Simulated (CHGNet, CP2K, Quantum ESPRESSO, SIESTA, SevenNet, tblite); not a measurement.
# Binding in WS2 on Pt(111) (57 atoms), from plane waves to learned potentials

Aim: the interaction energy between the parts of WS2 on Pt(111) (57 atoms) at a plane-wave level, and what other programs and methods make of it.

The results are calculated values.

**1. Set-up**

The cell holds 57 atoms (36 Pt, 7 W and 14 S), with edges of 8.41, 8.41 and 27.97 Å. Recipe: 1 layer(s) of WS2 at its own lattice constant on a slab of Pt(111) strained in the plane by up to 0.1 % to a common cell of 61 Å^2; gaps of 2.95 Å as starting values, 15 Å of vacuum, lowest layers held; not relaxed, displaced by a Gaussian of 0.01 Å. Lattice constants are starting values near those of PBE. Regions: Pt(111), 36 atoms; WS2, 21 atoms.

**2. The reference input**

Quantum ESPRESSO 7.5: Kohn-Sham DFT, PBE+D3(BJ), SSSP efficiency 1.3.0 pseudopotentials, plane waves. Its input, pw.in, for the unchanged cell:

```
&control
  calculation = 'scf'
  pseudo_dir = './pseudo'
  outdir = './tmp'
  disk_io = 'none'
  tprnfor = .true.
/
&system
  ibrav = 0
  nat = 57
  ntyp = 3
  ecutwfc = 45
  ecutrho = 360
  nosym = .true.
  occupations = 'smearing'
  smearing = 'fd'
  degauss = 0.003675
  vdw_corr = 'dft-d3'
  dftd3_version = 4
  dftd3_threebody = .false.
/
&electrons
  conv_thr = 2.9e-07
  electron_maxstep = 100
  mixing_beta = 0.2
  mixing_mode = 'local-TF'
  diagonalization = 'david'
/
ATOMIC_SPECIES
Pt 195.084 Pt.upf
W 183.840 W.upf
S 32.060 S.upf
CELL_PARAMETERS angstrom
8.41349 -0.00000 0.00000
4.20674 7.28630 0.00000
0.00000 0.00000 27.96624
ATOMIC_POSITIONS crystal
Pt 0.44679 0.11027 0.26799
Pt 0.66480 0.00119 0.34932
Pt 0.55815 0.22118 0.43221
Pt 0.44314 0.11312 0.51332
[... 51 atom lines left out ...]
S 0.95150 0.81088 0.73190
S 0.95629 0.80692 0.61931
K_POINTS gamma
```

```console
$ OMP_NUM_THREADS=1 mpirun -np 4 pw.x -in pw.in > output.txt
```

Wall time 19 min (4 MPI ranks of Arm Neoverse V2, shared host); peak memory 5.4 GiB; 75 min of CPU time.

It converged with an r.m.s. force component of 0.43 eV/Å.

**3. The levels**

Every level solves the same cells as single points, and levels with atom-centred bases add cells with ghost atoms. CPU time is summed over a level's finished runs, on a host shared with the other runs, so it is rough; the force column is the median over cells of the r.m.s. difference of force components from the reference.

| level | basis or training data | k-points | runs finished | CPU time | peak memory (GiB) | force difference (meV/Å) |
| --- | --- | --- | --- | --- | --- | --- |
| QE, PBE+D3(BJ) | plane waves, SSSP efficiency, 45/360 Ry | Γ | 7 of 7 | 7.6 h | 5.4 | reference |
| CP2K double zeta, PBE+D3(BJ) | DZVP-MOLOPT-SR, GTH-PBE potentials, 600 Ry | Γ | 9 of 9 | - | - | 38 |
| tblite GFN1-xTB | tight binding with its own dispersion term | Γ | 7 of 7 | - | - | 583 |
| CHGNet r2SCAN | trained on r2SCAN plane-wave data | - | 7 of 7 | - | - | 343 |
| SevenNet 0 | trained on PBE(+U) plane-wave data | - | 7 of 7 | - | - | 440 |

The reference's own r.m.s. force component runs from 226 to 560 meV/Å over these cells.

**4. Interaction energy**

Whole cell less its two parts, each frozen at its place in the whole and solved in the same cell at the same level, so that each level's energy zero cancels. The face is 61.30 Å²; the nearest atoms of the two parts stand 3.00 Å apart. Counterpoise: each part solved again with the other's basis functions left in place, without its atoms.

| level | interaction (eV) | per area (meV/Å²) | with counterpoise (meV/Å²) | pairwise dispersion term (meV/Å²) | the rest (meV/Å²) | net force on the upper part, outwards (eV/Å) |
| --- | --- | --- | --- | --- | --- | --- |
| QE, PBE+D3(BJ) | -4.896 | -79.9 | - | -58.3 | -21.5 | -3.26 |
| CP2K double zeta, PBE+D3(BJ) | -5.176 | -84.4 | -78.6 | -57.8 | -26.6 | -3.29 |
| tblite GFN1-xTB | -5.326 | -86.9 | - | - | - | -0.11 |
| CHGNet r2SCAN | -1.037 | -16.9 | - | - | - | -0.90 |
| SevenNet 0 | -1.486 | -24.2 | - | - | - | -1.42 |

The rest is the uncorrected interaction less the dispersion term. Worked for the reference: -122972.5777 eV for the whole, less -103196.3432 and -19771.3384 eV for the parts, leaves -4.8961 eV; over 61.30 Å² that is -79.9 meV/Å², or -1.28 J/m².

**5. Moving the upper part**

The upper part is moved rigidly along the normal; energies are in meV/Å², less that of the unmoved cell at the same level, with no counterpoise.

| level | -0.3 Å | +0.4 Å | +1.2 Å | +3 Å |
| --- | --- | --- | --- | --- |
| QE, PBE+D3(BJ) | -14.54 | 20.85 | 48.50 | 69.73 |
| CP2K double zeta, PBE+D3(BJ) | -14.34 | 21.42 | 50.81 | 74.73 |
| tblite GFN1-xTB | 5.45 | 5.82 | 25.50 | 47.02 |
| CHGNet r2SCAN | -3.56 | 5.16 | 9.94 | 16.92 |
| SevenNet 0 | -5.40 | 8.80 | 20.84 | 24.24 |

**6. Outcome**

With plane waves (PBE+D3(BJ)) the parts bind by 79.9 meV/Å² at this geometry: the dispersion term gives -58.3 and the rest -21.5 meV/Å². The reference's net force on the upper part is 3.3 eV/Å towards the lower one, so its minimum lies at another spacing. CP2K double zeta, PBE+D3(BJ) gives -84.4 meV/Å²; counterpoise takes 5.8 off the binding and leaves -78.6, closer to the reference, which lies between the two.

CP2K double zeta, PBE+D3(BJ) shares the reference's dispersion term within 1 meV/Å², so agreement with it tests only the rest. The learned potentials give -16.9 (CHGNet r2SCAN) and -24.2 (SevenNet 0) meV/Å². They carry no dispersion term, so the fair yardstick is the reference without it, -21.5 meV/Å² (a potential trained on r2SCAN data answers to another functional). tblite GFN1-xTB gives -86.9 meV/Å², 1.1 times the reference. Among the positions run, the reference is lowest at -0.3 Å, an end of the range; tblite GFN1-xTB at the unmoved cell.

**Limits.** The parts are frozen, so their deformation isn't counted. Without counterpoise, atom-centred bases tend to overbind, since each part borrows the other's functions; counterpoise can overcorrect a small basis. The parts also feel their periodic images across the vacuum, and no dipole correction is made. No level relaxed the geometry, so these aren't equilibrium binding energies. The reference samples only Γ, in a cell whose shortest periodic width is 7 Å. Spin–orbit coupling is left out, which matters for the levels of the heavy elements. The reference isn't exact: its cutoffs and mesh weren't converged further here. The learned potentials mimic data converged in k, so the sampling error of the reference's coarse mesh counts against them here, while programs on the same mesh share it. CP2K warns in some runs that its smearing reaches the highest orbitals computed, so too few empty orbitals were added. The reference has no spin polarisation, so local moments can't form. Where levels are smeared, the DFT runs use Fermi–Dirac occupations at 580 K (0.05 eV), and energies are free energies.

[Logs are printed without paths, hosts, clocks, repeated set-up lines and the standing remarks that a program may print on its own settings, such as how far it seeks lower states.]

[Hosts, paths, dates, database ids (printed as entryN), source tags and the programs' standing remarks are cut or masked in the printed files.]
